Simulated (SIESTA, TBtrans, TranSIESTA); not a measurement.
# Transport through V chain with one bond drawn out by 0.9 Å, part 2 of 5

Aim: the current through V chain with one bond drawn out by 0.9 Å as the bias grows, with the potential solved under bias. The current runs along the third cell vector; the first and last atoms are layers of the leads.

SIESTA 5.4.2, TranSIESTA 5.4.2 and TBtrans 5.4.2; PBE, numerical atomic orbitals (DZP), PseudoDojo norm-conserving files converted to PSML; Green functions with half-infinite leads (the session's first sound run).

So far. Step 2 (The electrode): SIESTA lists orbital radii in bohr. The longest on the lead's atoms, 7.34 bohr, is 3.88 Å, so two such orbitals overlap up to 7.77 Å; the nearest atoms of layers two apart are 11.00 Å apart. The projectors of the pseudopotentials let the Hamiltonian reach a little farther than the overlap. Step 3 (Self-consistent junction, 0 V): The open region is not held to a fixed charge; it ends 0.022 electron under neutrality, which is small.

## Step 4: Transmission at zero bias

This step: PBE, numerical atomic orbitals (DZP), PseudoDojo norm-conserving files converted to PSML; open system by non-equilibrium Green functions (TBtrans 5.4.2).

With the Hamiltonian fixed, the transmission follows on an energy grid along the real axis; no further self-consistency is needed.

The input, TBT.fdf:

```
TS.Voltage 0 eV
%block TBT.k
  1 0 0 0.0
  0 1 0 0.0
  0 0 1 0.0
%endblock TBT.k
%block TBT.Contour.line
  from -2.0125 eV to 2.0125 eV
  delta 0.025 eV
  method mid-rule
%endblock TBT.Contour.line
TBT.T.Bulk true
TBT.DOS.Gf true
TBT.T.Eig 3
TBT.Elecs.Eta 0.0001 eV
TBT.DOS.A true
TBT.Current.Orb true
%include DEV.fdf
```

Launch:

```console
$ OMP_NUM_THREADS=1 mpirun -n 4 tbtrans TBT.fdf > main.tbt0.out
```

The log of the run:

```text
[set-up: chosen lines alone; mixer, timer, moment and ruler lines and repeats of a warning are left out throughout]
                           *  WELCOME TO TBtrans  *
reinit: Reading from file TBT.fdf
reinit: System Label: DEV
tbt: Number of transport k-points = 1
tbt: Electronic temperature (reference)             =  300.0000 K
tbt: No applied bias
tbt:           >> Electrodes <<
tbt: >> Left
tbt:   Chemical shift                               =    0.000000 eV
tbt:   Electronic temperature                       =  300.000000 K
tbt:   Electrode self-energy imaginary Eta          =  0.1000E-03 eV
tbt: >> Right
tbt:   Chemical shift                               =    0.000000 eV
tbt:   Electronic temperature                       =  300.000000 K
tbt:   Electrode self-energy imaginary Eta          =  0.1000E-03 eV
ts:              >> TBtrans contour <<
 Left principal cell is perfect!
 Right principal cell is perfect!
Region (4): [A]-device
  [ 5 -- 8 ]
  [ 1 -- 4 ]
  [ 5 -- 7 ]
  [ 9 -- 12 ]
  [ 6 -- 8 ]
Region (3): [TRI] device region
tbt: [memory] sum of electrode and sparse: 1.084 MB
tbt: Estimated file size of DEV.TBT_UP.nc: 2.996 MB
[...]
Currents (ensure entire Fermi function window):
Left -> Right, V [V] / I [A]:  0.00000     V /  0.00000     A
Left -> Right, V [V] / P [W]:  0.00000     V /  0.00000     W
[...]
tbt: Estimated file size of DEV.TBT_DN.nc: 2.996 MB
[...]
Currents (ensure entire Fermi function window):
Left -> Right, V [V] / I [A]:  0.00000     V /  0.00000     A
Left -> Right, V [V] / P [W]:  0.00000     V /  0.00000     W
```

The job ended after 4.3 s (4 MPI ranks of Arm Neoverse V2, shared host; peak memory 0.18 GiB).

This step gave:

```
transmission of spin up   : 1.229
transmission of spin down : 0.8084
open channels, spin up    : 5.996
open channels, spin down  : 3.998
conductance               : 1.019 G₀
thermopower               : 0.3507 μV/K
```

Each spin. Table of transmission by energy, zero at the Fermi level:

```csv
energy (eV),up,down
-2.000,0.954,0.290
-1.900,0.946,0.321
-1.800,0.952,0.364
-1.700,1.05,0.419
-1.600,1.28,0.488
-1.500,1.55,0.569
-1.400,1.67,0.660
-1.350,1.68,0.708
-1.300,1.67,0.756
-1.200,1.60,0.848
-1.100,1.51,0.925
-1.000,1.42,0.977
-0.900,1.34,1.000
-0.800,1.29,1.00
-0.700,1.24,0.972
-0.600,1.25,0.939
-0.500,1.44,0.906
-0.450,1.46,0.891
-0.400,1.43,0.876
-0.300,1.32,0.850
-0.200,1.27,0.831
-0.100,1.24,0.817
0.000,1.23,0.808
0.100,1.23,0.806
0.200,1.24,0.808
0.300,1.26,0.816
0.400,1.28,0.829
0.500,1.32,0.846
0.600,1.38,0.869
0.700,1.48,0.900
0.800,1.60,0.943
0.875,1.67,0.985
0.900,1.66,1.00
1.000,0.987,1.08
1.100,0.977,1.14
1.200,0.967,1.14
1.300,0.958,1.08
1.400,0.949,1.05
1.500,0.941,1.05
1.600,0.936,1.07
1.700,0.933,1.10
1.800,0.932,1.13
1.900,0.937,1.17
2.000,0.946,1.22
```

Mulliken DOS an atom, spin up over height of the atomic layer and energy from the Fermi level.

Values in states/eV, 22 rows by 4 columns, each cell a mean:
```
0.72 0.22 0.22 0.72
0.64 0.23 0.23 0.64
0.55 0.23 0.23 0.55
0.47 0.24 0.24 0.47
0.40 0.24 0.24 0.40
0.46 0.45 0.45 0.46
0.79 0.87 0.87 0.79
1.23 0.77 0.77 1.23
3.70 1.37 1.37 3.70
2.65 1.64 1.64 2.65
1.27 1.86 1.86 1.27
0.46 2.24 2.24 0.46
0.74 3.04 3.04 0.74
3.00 3.82 3.82 3.00
1.24 1.49 1.49 1.24
0.33 1.06 1.06 0.33
0.53 1.32 1.32 0.53
0.89 1.67 1.67 0.89
1.44 2.07 2.07 1.44
1.87 2.08 2.08 1.87
1.37 1.17 1.17 1.37
0.58 0.43 0.43 0.58
```
Columns: height of the atomic layer (Å) from 9.9 to 17.4 (not evenly spaced); rows upwards: energy from the Fermi level (eV) from -2 to 2.

Mulliken DOS an atom, spin down over height of the atomic layer and energy from the Fermi level.

Values in states/eV, 22 rows by 4 columns, each cell a mean:
```
0.36 1.18 1.18 0.36
0.34 0.42 0.42 0.34
0.58 0.44 0.44 0.58
1.12 0.71 0.71 1.12
1.50 1.05 1.05 1.50
1.24 1.04 1.04 1.24
0.81 0.80 0.80 0.81
0.68 0.61 0.61 0.68
0.63 0.49 0.49 0.63
0.63 0.42 0.42 0.63
0.66 0.37 0.37 0.66
0.72 0.35 0.35 0.72
0.80 0.34 0.34 0.80
0.92 0.36 0.36 0.92
1.17 0.39 0.39 1.17
1.33 0.42 0.42 1.33
0.84 0.37 0.37 0.84
0.23 0.27 0.27 0.23
0.13 0.24 0.24 0.13
0.14 0.21 0.21 0.14
0.16 0.19 0.19 0.16
0.20 0.17 0.17 0.20
```
Columns: height of the atomic layer (Å) from 9.9 to 17.4 (not evenly spaced); rows upwards: energy from the Fermi level (eV) from -2 to 2.

Each spin. Table of open channels of the lead by energy, zero at the Fermi level:

```csv
energy (eV),up,down
-2.000,2.99,1.000
-1.900,3.00,1.000
-1.800,3.99,1.000
-1.700,4.00,1.000
-1.600,4.00,1.000
-1.500,4.00,1.000
-1.400,4.00,1.000
-1.300,4.00,1.000
-1.200,4.00,1.000
-1.100,4.00,2.99
-1.000,4.00,3.00
-0.900,4.00,3.00
-0.800,4.00,3.98
-0.700,4.00,4.00
-0.600,5.99,4.00
-0.500,5.99,4.00
-0.400,5.99,4.00
-0.300,6.00,4.00
-0.200,6.00,4.00
-0.100,6.00,4.00
0.000,6.00,4.00
0.100,6.00,4.00
0.200,6.00,4.00
0.300,6.00,4.00
0.400,5.99,4.00
0.500,5.99,4.00
0.600,4.00,4.00
0.700,4.00,4.00
0.800,4.00,4.00
0.900,4.00,4.00
1.000,2.00,5.99
1.100,2.00,5.99
1.200,2.00,5.99
1.300,2.00,5.99
1.400,2.00,5.99
1.500,2.00,5.99
1.600,2.00,5.98
1.700,2.00,4.00
1.800,2.00,4.00
1.900,2.00,4.00
2.000,2.00,4.00
```

The density of states has structure finer than the step of the table below, so its rows give means over 0.2 eV, whole bins alone (the curve runs from -2 to 2 eV). Peaks (eV: height): up -1.52: 8.10, -0.50: 15.4, 0.47: 10.6; down -1.18: 5.04, -0.82: 4.66, 1.15: 5.29.

Each spin; device region. Table of density of states by energy, zero at the Fermi level; means over each step; values in states/eV:

```csv
energy (eV),up,down
-1.8,3.97,0.705
-1.6,7.56,0.696
-1.4,7.21,0.718
-1.2,5.19,1.39
-1.0,3.63,2.40
-0.8,2.68,3.53
-0.6,8.33,2.95
-0.4,11.8,2.45
-0.2,6.12,2.21
0.0,5.59,2.09
0.2,7.50,2.07
0.4,10.0,2.17
0.6,5.29,2.53
0.8,3.22,3.10
1.0,2.08,4.46
1.2,1.30,5.06
1.4,1.44,3.45
1.6,1.60,1.84
1.8,1.77,1.52
```

The eigenchannel transmission by energy, zero at the Fermi level:

```csv
energy (eV),channel 1 up,channel 2 up,channel 3 up,channel 1 down,channel 2 down,channel 3 down
-2.000,0.954,5.0e-5,5.0e-5,0.290,6.4e-13,9.8e-14
-1.800,0.936,0.00757,0.00757,0.364,6.6e-13,3.8e-13
-1.600,0.920,0.141,0.141,0.488,2.4e-12,2.4e-12
-1.400,0.912,0.271,0.244,0.660,4.7e-11,4.7e-11
-1.200,0.921,0.330,0.173,0.848,1.6e-6,1.6e-6
-1.000,0.935,0.258,0.113,0.977,3.0e-4,3.0e-4
-0.800,0.947,0.175,0.0823,0.992,0.00875,2.9e-5
-0.600,0.960,0.119,0.0675,0.933,0.00668,6.9e-6
-0.400,0.973,0.150,0.0958,0.870,0.00563,9.5e-5
-0.200,0.985,0.0627,0.0623,0.824,0.00598,3.1e-4
0.000,0.995,0.0690,0.0690,0.800,0.00702,7.7e-4
0.200,1.000,0.0845,0.0845,0.796,0.00873,0.00178
0.400,0.999,0.115,0.115,0.809,0.0113,0.00416
0.600,0.992,0.178,0.178,0.833,0.0152,0.0105
0.800,0.978,0.297,0.297,0.864,0.0290,0.0290
1.000,0.961,0.0262,2.0e-6,0.896,0.0753,0.0753
1.200,0.942,0.0251,4.5e-9,0.925,0.0850,0.0850
1.400,0.924,0.0244,5.5e-10,0.949,0.0660,0.0155
1.600,0.912,0.0238,2.9e-10,0.965,0.102,4.3e-5
1.800,0.910,0.0227,3.9e-10,0.974,0.158,2.2e-5
2.000,0.928,0.0188,2.4e-9,0.975,0.240,3.1e-5
```

The conductance is 1.02 G0. The largest eigenchannels at the Fermi level pass 0.99, 0.80, 0.069 and 0.069. By hand: With G0 = 2e²/h = 77.48 µS, G = 1.02 × 77.48 µS = 79.0 µS, a resistance of 12.7 kΩ. Mott's formula S = −(π²k²T/3e) d ln T/dE has the factor 7.33 µV/K × eV at 300 K; T(−0.05 eV) = 2.044 and T(+0.05 eV) = 2.034 give a slope of -0.0452 per eV and S ≈ 0.331 µV/K, against 0.351 from the full integral.

(Continued in part 3 of 5.)

[Logs are printed without paths, hosts, clocks, repeated set-up lines and the standing remarks that a program may print on its own settings, such as how far it seeks lower states.]

[Hosts, paths, dates, database ids (printed as entryN), source tags and the programs' standing remarks are cut or masked in the printed files.]

[The hand estimate by Mott's formula is printed only where it lies within 25 % of the full integral.]
